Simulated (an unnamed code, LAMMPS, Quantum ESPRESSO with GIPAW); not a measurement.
# Melt-quench, DFT and GIPAW on a model silicate glass, part 3 of 3

LAMMPS, the unnamed code and Quantum ESPRESSO with GIPAW; PBEsol.

So far. Step 3 (Electric field gradients): The largest coupling is 112.0 MHz, on Ba8 (Ba[9]).

## (5) Magnetic response

Level of this step: DFT, PBEsol, plane-wave PAW (pslibrary 1.0.0 recipes), scalar-relativistic, GIPAW shieldings (Quantum ESPRESSO with GIPAW).

Linear response to a magnetic field of long wavelength gives the induced current, and from it the shielding tensor of every atom at once.

The input, nmr.in:

```
&inputgipaw
  job = 'nmr'
  prefix = 'x'
  tmp_dir = './tmp/'
  restart_mode = 'from_scratch'
  verbosity = 'low'
  q_gipaw = 0.01
  spline_ps = .true.
  conv_threshold = 1.0d-12
  use_nmr_macroscopic_shape = .false.
  pawproj(1) = .true.
  pawproj(2) = .true.
  pawproj(3) = .true.
  pawproj(4) = .true.
/
```

Run with:

```
$ mpirun -np 4 gipaw.x -in nmr.in > nmr.out
```

Output:

```text
[banner, memory and clock lines left out]
[a note of our patched build left out]

     Parallelizing q-star over 1 images

     IMPORTANT: XC functional enforced from input :
     Exchange-correlation= PBESOL
                           (   1   4  10   8   0   0   0)
     Any further DFT definition will be discarded
     Please, verify this is what you really want

     In Ba.pbesol-spn-kjpaw_psl.1.0.0-gipaw.UPF the largest augmentation function (projectors 4 and 5, L = 2) is 20.3 times
     as large as its charge; the limit is 4.5
     Functions over the limit replaced by smooth ones with the moment of the charge, as in the saved run: 4

     Check: negative core charge=   -0.000003
[...]
projs nearly linearly dependent: l=0  n1,n2= 1, 2  s=  0.99040722
[...]
alpha_pv=     84.9713 eV

     spline_ps is .false., expect some extrapolation errors

     q-space interpolation up to    60.00 Rydberg

     GIPAW job: nmr
     NMR macroscopic correction: no
[...]
Computing the magnetic susceptibility     isolve=0    ethr=  0.1000E-11
     Starting from scratch
     k-point #    1 of     1      pool #  1

     End of magnetic susceptibility calculation

     f-sum rule (1st term):
          -158.3221          0.1331          0.1898
             0.1424       -158.2311          0.1745
             0.1941          0.1789       -158.3019

     f-sum rule (2nd term):
            -1.6449         -0.0149         -0.0127
            -0.0144         -1.6578         -0.0066
            -0.0127         -0.0066         -1.6531

     f-sum rule (should be  -160.0207):
          -159.9670          0.1182          0.1771
             0.1280       -159.8889          0.1679
             0.1814          0.1723       -159.9550

[... susceptibilities left out ...]
     Contributions to the NMR chemical shifts: -------------------------------

     Macroscopic shape contribution in ppm:                    0.00
             0.0000          0.0000          0.0000
             0.0000          0.0000          0.0000
             0.0000          0.0000          0.0000

     Core contribution in ppm:

     Atom  1  Si  pos: (  0.198119  0.344266  0.314333)  core sigma:         836.91
     Atom  2  Si  pos: (  0.044711  0.722457  0.309892)  core sigma:         836.91
     Atom  3  Si  pos: (  0.013184  0.815729  0.881586)  core sigma:         836.91
     Atom  4  Si  pos: (  0.737466  0.020448  0.438826)  core sigma:         836.91
     Atom  5  Si  pos: (  0.478994  0.442356  0.970996)  core sigma:         836.91
     Atom  6  Ba  pos: (  0.660848  0.463353  0.447063)  core sigma:        6128.20
     Atom  7  Ba  pos: (  0.910940  0.267492  0.988445)  core sigma:        6128.20
     Atom  8  Ba  pos: (  0.413837  0.948462  0.120557)  core sigma:        6128.20
     Atom  9  Li  pos: (  0.708337  0.678842  0.873802)  core sigma:           0.00
     Atom 10  Li  pos: (  0.367413  0.809880  0.650256)  core sigma:           0.00
     Atom 11  Li  pos: (  0.089281  0.023946  0.527465)  core sigma:           0.00
     Atom 12  Li  pos: (  0.370918  0.156636  0.674348)  core sigma:           0.00
     Atom 13  Li  pos: (  0.675235  0.057406  0.759750)  core sigma:           0.00
     Atom 14  Li  pos: (  0.196375  0.545022  0.654920)  core sigma:           0.00
     Atom 15  O   pos: (  0.173950  0.953088  0.793731)  core sigma:         270.50
     Atom 16  O   pos: (  0.307860  0.352165  0.508157)  core sigma:         270.50
     Atom 17  O   pos: (  0.434716  0.600078  0.812517)  core sigma:         270.50
     Atom 18  O   pos: (  0.092729  0.771868  0.095886)  core sigma:         270.50
     Atom 19  O   pos: (  0.216173  0.772779  0.439922)  core sigma:         270.50
[...]
Atom 30  O   pos: (  0.313853  0.422203  0.131455)  core sigma:         270.50

     Bare contribution in ppm:

     Atom  1  Si  pos: (  0.198119  0.344266  0.314333)  bare sigma:         -29.26
[...]
Atom  6  Ba  pos: (  0.660848  0.463353  0.447063)  Total sigma:        5073.29
[...]
Ba      6    anisotropy:   -274.47    eta:    0.8611
[...]
Atom  7  Ba  pos: (  0.910940  0.267492  0.988445)  Total sigma:        5035.96
[...]
Ba      7    anisotropy:    225.04    eta:    0.9783
[...]
Atom  8  Ba  pos: (  0.413837  0.948462  0.120557)  Total sigma:        5087.36
[...]
Ba      8    anisotropy:    203.32    eta:    0.9715
[...]
Atom  9  Li  pos: (  0.708337  0.678842  0.873802)  Total sigma:          78.19
[...]
Li      9    anisotropy:      9.86    eta:    0.2310
[...]
Atom 10  Li  pos: (  0.367413  0.809880  0.650256)  Total sigma:          78.61
[...]
Li     10    anisotropy:      4.72    eta:    0.9556
[...]
Atom 11  Li  pos: (  0.089281  0.023946  0.527465)  Total sigma:          79.38
[...]
Li     11    anisotropy:     -7.02    eta:    0.2587
[...]
Atom 12  Li  pos: (  0.370918  0.156636  0.674348)  Total sigma:          78.45
[...]
Li     12    anisotropy:      5.95    eta:    0.6713
[...]
Atom 13  Li  pos: (  0.675235  0.057406  0.759750)  Total sigma:          77.01
[...]
Li     13    anisotropy:     -7.26    eta:    0.6912
[...]
Atom 14  Li  pos: (  0.196375  0.545022  0.654920)  Total sigma:          78.86
[...]
Li     14    anisotropy:     11.08    eta:    0.4374
[...]
Atom 15  O   pos: (  0.173950  0.953088  0.793731)  Total sigma:         165.74
[...]
O      15    anisotropy:    -28.49    eta:    0.4533
[...]
Atom 16  O   pos: (  0.307860  0.352165  0.508157)  Total sigma:         136.42
[...]
O      16    anisotropy:    -56.62    eta:    0.8072
[...]
Atom 17  O   pos: (  0.434716  0.600078  0.812517)  Total sigma:         155.93
[...]
O      17    anisotropy:     67.31    eta:    0.8243
[...]
Atom 18  O   pos: (  0.092729  0.771868  0.095886)  Total sigma:         155.29
[...]
O      18    anisotropy:     34.03    eta:    0.6802
[...]
Atom 19  O   pos: (  0.216173  0.772779  0.439922)  Total sigma:         168.40
[...]
O      19    anisotropy:    -36.49    eta:    0.6043
[...]
Atom 20  O   pos: (  0.014220  0.491707  0.319426)  Total sigma:         154.86
[...]
O      20    anisotropy:    -48.54    eta:    0.9572
[...]
Atom 21  O   pos: (  0.973587  0.615751  0.782336)  Total sigma:         155.44
[...]
O      21    anisotropy:     60.67    eta:    0.5465
[...]
Atom 22  O   pos: (  0.660576  0.519583  0.081423)  Total sigma:          78.05
[...]
O      22    anisotropy:   -159.26    eta:    0.0982
[...]
Atom 23  O   pos: (  0.812173  0.914860  0.913851)  Total sigma:         128.40
[...]
O      23    anisotropy:     78.69    eta:    0.7955
[...]
Atom 24  O   pos: (  0.516197  0.238549  0.876699)  Total sigma:         152.59
[...]
O      24    anisotropy:    -81.65    eta:    0.3066
[...]
Atom 25  O   pos: (  0.682822  0.141408  0.258554)  Total sigma:          29.33
[...]
O      25    anisotropy:    -87.11    eta:    0.3992
[...]
Atom 26  O   pos: (  0.550886  0.956800  0.551552)  Total sigma:         166.57
[...]
O      26    anisotropy:    -68.93    eta:    0.4058
[...]
Atom 27  O   pos: (  0.128393  0.139939  0.262994)  Total sigma:          88.07
[...]
O      27    anisotropy:     87.20    eta:    0.7550
[...]
Atom 28  O   pos: (  0.855478  0.148863  0.582903)  Total sigma:         126.44
[...]
O      28    anisotropy:     56.65    eta:    0.2827
[...]
Atom 29  O   pos: (  0.849376  0.819559  0.382096)  Total sigma:         160.84
[...]
O      29    anisotropy:     71.51    eta:    0.3155
[...]
Atom 30  O   pos: (  0.313853  0.422203  0.131455)  Total sigma:         150.10
[...]
O      30    anisotropy:     69.99    eta:    0.6827
[...]
```

This build of gipaw.x prints that it isn't audited and that its numbers are no references by themselves.

The f-sum rule, a check on cutoff and mesh, is missed by at most 0.13 electrons on its diagonal, or 0.004 an atom. Its off-diagonal terms don't vanish on a single k-point.

## (6) Sites, surroundings and shifts

To read the numbers as a spectroscopist would, each atom is sorted by its first and second neighbours.

The shieldings hold no macroscopic shape term. Neighbours count within bond cut-offs, each next neighbour once, also across a shared edge; Qn counts bridges to any network cation, and angles are those at anions between two network cations; modifiers count anions within a fixed reach (Li 2.6, Na and Ca 3.0, Sr 3.2, Ba 3.4, K 3.45 Å to O), and bonds to H stay out of an anion's mean; (×n) marks like atoms. Qn is a tetrahedron with n bridging anions; a number in brackets is a coordination number. C_Q is for 7Li, 17O and 137Ba.

| atom | surroundings | further | mean bond (Å) | bridge angle (°) | σ_iso (ppm) | span (ppm) | C_Q (MHz) | η_Q |
| --- | --- | --- | --- | --- | --- | --- | --- | --- |
| Si1 | Q2 | next 2 Si | 1.643 | 141 | 397.4 | 113.9 | - | - |
| Si2 | Q3 | next 3 Si | 1.639 | 138 | 410.5 | 85.9 | - | - |
| Si3 | Q1 | next 1 Si | 1.651 | 148 | 393.5 | 93.6 | - | - |
| Si4 | Q1 | next 1 Si | 1.649 | 147 | 392.5 | 72.1 | - | - |
| Si5 | Q1 | next 1 Si | 1.647 | 160 | 399.1 | 70.3 | - | - |
| Ba6 | Ba[8] | - | 2.905 | - | 5073 | 353 | -49.8 | 0.46 |
| Ba7 | Ba[10] | - | 2.928 | - | 5036 | 298 | -54.3 | 0.55 |
| Ba8 | Ba[9] | - | 2.950 | - | 5087 | 269 | -112.0 | 0.27 |
| Li9 | Li[4] | - | 1.995 | - | 78.19 | 10.6 | 0.141 | 0.40 |
| Li10 | Li[4] | - | 1.931 | - | 78.61 | 6.2 | -0.202 | 0.40 |
| Li11 | Li[5] | - | 2.154 | - | 79.38 | 7.6 | -0.383 | 0.12 |
| Li12 | Li[4] | - | 2.038 | - | 78.45 | 7.3 | 0.157 | 0.93 |
| Li13 | Li[4] | - | 1.894 | - | 77.01 | 8.9 | 0.165 | 0.63 |
| Li14 | Li[4] | - | 2.053 | - | 78.86 | 12.7 | 0.331 | 0.57 |
| O15 | non-bridging Si-O | near 2 Ba, 3 Li | 1.653 | - | 165.7 | - | -3.56 | 0.08 |
| O16 | non-bridging Si-O | near 1 Ba, 2 Li | 1.609 | - | 136.4 | - | -2.64 | 0.38 |
| O17 | non-bridging Si-O | near 2 Ba, 3 Li | 1.645 | - | 155.9 | - | -2.94 | 0.36 |
| O18 | bridging Si-O-Si | near 1 Ba | 1.651 | 148 | 155.3 | - | -5.55 | 0.28 |
| O19 | non-bridging Si-O | near 1 Ba, 3 Li | 1.595 | - | 168.4 | - | -2.54 | 0.08 |
| O20 | bridging Si-O-Si | near 2 Ba | 1.691 | 121 | 154.9 | - | -4.77 | 0.53 |
| O21 | non-bridging Si-O | near 1 Ba, 2 Li | 1.636 | - | 155.4 | - | -3.11 | 0.32 |
| O22 | non-bridging Si-O | near 2 Ba, 1 Li | 1.632 | - | 78.1 | - | -2.36 | 0.37 |
| O23 | non-bridging Si-O | near 2 Ba, 2 Li | 1.634 | - | 128.4 | - | -3.40 | 0.38 |
| O24 | non-bridging Si-O | near 2 Ba, 2 Li | 1.643 | - | 152.6 | - | -3.02 | 0.40 |
| O25 | non-bridging Si-O | near 3 Ba | 1.616 | - | 29.3 | - | -2.68 | 0.14 |
| O26 | non-bridging Si-O | near 1 Ba, 3 Li | 1.639 | - | 166.6 | - | -2.94 | 0.18 |
| O27 | non-bridging Si-O | near 2 Ba, 1 Li | 1.602 | - | 88.1 | - | -2.34 | 0.21 |
| O28 | non-bridging Si-O | near 2 Ba, 2 Li | 1.633 | - | 126.4 | - | -3.09 | 0.53 |
| O29 | bridging Si-O-Si | near 1 Ba, 1 Li | 1.684 | 147 | 160.8 | - | -5.71 | 0.42 |
| O30 | bridging Si-O-Si | near 2 Ba | 1.664 | 160 | 150.1 | - | -5.78 | 0.17 |

Gathered by surroundings (P_Q = |C_Q| (1 + η²/3)^½):

| nucleus | surroundings | atoms | scale | mean (ppm) | range (ppm) | mean P_Q (MHz) |
| --- | --- | --- | --- | --- | --- | --- |
| 29Si | Q1 | 3 | σ_iso | 395.0 | 392.5 to 399.1 | - |
| 29Si | Q2 | 1 | σ_iso | 397.4 | - | - |
| 29Si | Q3 | 1 | σ_iso | 410.5 | - | - |
| 7Li | Li[4] | 5 | σ_iso | 78.22 | 77.01 to 78.86 | 0.211 |
| 7Li | Li[5] | 1 | σ_iso | 79.38 | - | 0.384 |
| 17O | non-bridging Si-O | 12 | σ_iso | 129.3 | 29.3 to 168.4 | 2.93 |
| 17O | bridging Si-O-Si | 4 | σ_iso | 155.3 | 150.1 to 160.8 | 5.57 |
| 137Ba | Ba[10] | 1 | σ_iso | 5036 | - | 56.97 |
| 137Ba | Ba[8] | 1 | σ_iso | 5073 | - | 51.48 |
| 137Ba | Ba[9] | 1 | σ_iso | 5087 | - | 113.36 |

## (7) Summary of results

```
non-bridging anions per network cation : 2.40
29Si in Q1                             : 3 atoms, mean σ_iso 395.0 ppm
29Si in Q2                             : 1 atom, mean σ_iso 397.4 ppm
29Si in Q3                             : 1 atom, mean σ_iso 410.5 ppm
7Li, Li with 4 neighbours              : 5 atoms, mean σ_iso 78.22 ppm, mean P_Q 0.21 MHz
7Li, Li with 5 neighbours              : 1 atom, mean σ_iso 79.38 ppm, mean P_Q 0.38 MHz
17O, non-bridging Si-O                 : 12 atoms, mean σ_iso 129.3 ppm, mean P_Q 2.93 MHz
17O, bridging Si-O-Si                  : 4 atoms, mean σ_iso 155.3 ppm, mean P_Q 5.57 MHz
137Ba, Ba with 10 neighbours           : 1 atom, mean σ_iso 5036 ppm, mean P_Q 56.97 MHz
137Ba, Ba with 8 neighbours            : 1 atom, mean σ_iso 5073 ppm, mean P_Q 51.48 MHz
137Ba, Ba with 9 neighbours            : 1 atom, mean σ_iso 5087 ppm, mean P_Q 113.36 MHz
```

**Reading.** The 30 atoms fall into 10 classes of surroundings; 29Si covers σ_iso 392.5 to 410.5 ppm over Q1, Q2 and Q3. The mean 29Si shift (read from the shieldings) doesn't fall clearly at every step from Q1 to Q3 here (-2.4 and -13.1 ppm per bridge), as the usual order would have it; the classes hold few atoms. The 7Li shift (read from the shieldings) falls as the mean bond lengthens (correlation -0.83 over 6 atoms). Non-bridging oxygens have smaller couplings than bridging ones (mean P_Q 2.9 against 5.6 MHz), as their bonds to the modifiers are more ionic. The shares of structural units belong to this one small cell, cooled at 20 K/ps, and are not those of a real glass; strain and the lack of motion tend to raise C_Q of tetrahedral and modifier sites. The cell's shape was held, which leaves principal stresses that differ by up to 6.8 GPa. In tests on four oxide crystals this set-up gave field gradients 4 to 9 % above those of a second PAW code at oxygen, and 6 % below at Al in corundum. The cell is left under a pressure of -1.1 GPa by the relaxation at fixed volume, which shifts bonds, angles and the values that follow them. Spin-orbit coupling is missing, which matters for the heavy atoms and their light neighbours. Semilocal functionals place the empty d states of Ba too low, which deshields neighbouring O and F too much. The response used a single k-point, (¼, ¼, ¼). In tests on three oxide cells of about 25 atoms that left errors of 1 to 3.5 ppm on Si and Al, under 1 ppm on B, Li and H and 5 to 12 ppm on O (r.m.s., against a shifted 2×2×2 mesh); other nuclei were not tested. Spans missed by up to 10 ppm on Si and Al and by tens of ppm on O, so none are given for anions.

[Banner, clock, file and message-heading lines were taken out of the pw.x and gipaw.x logs.]

[Logs are printed without paths, hosts, clocks, repeated set-up lines and the standing remarks that a program may print on its own settings, such as how far it seeks lower states.]

[Hosts, paths, dates, database ids (printed as entryN), source tags and the programs' standing remarks are cut or masked in the printed files.]

[Where a shifted k mesh is named, it is that of the shielding runs; field gradients and relaxations by the unnamed code can have run on the unshifted mesh.]

[This study's Quantum ESPRESSO runs used a patched development version (8.0dev).]
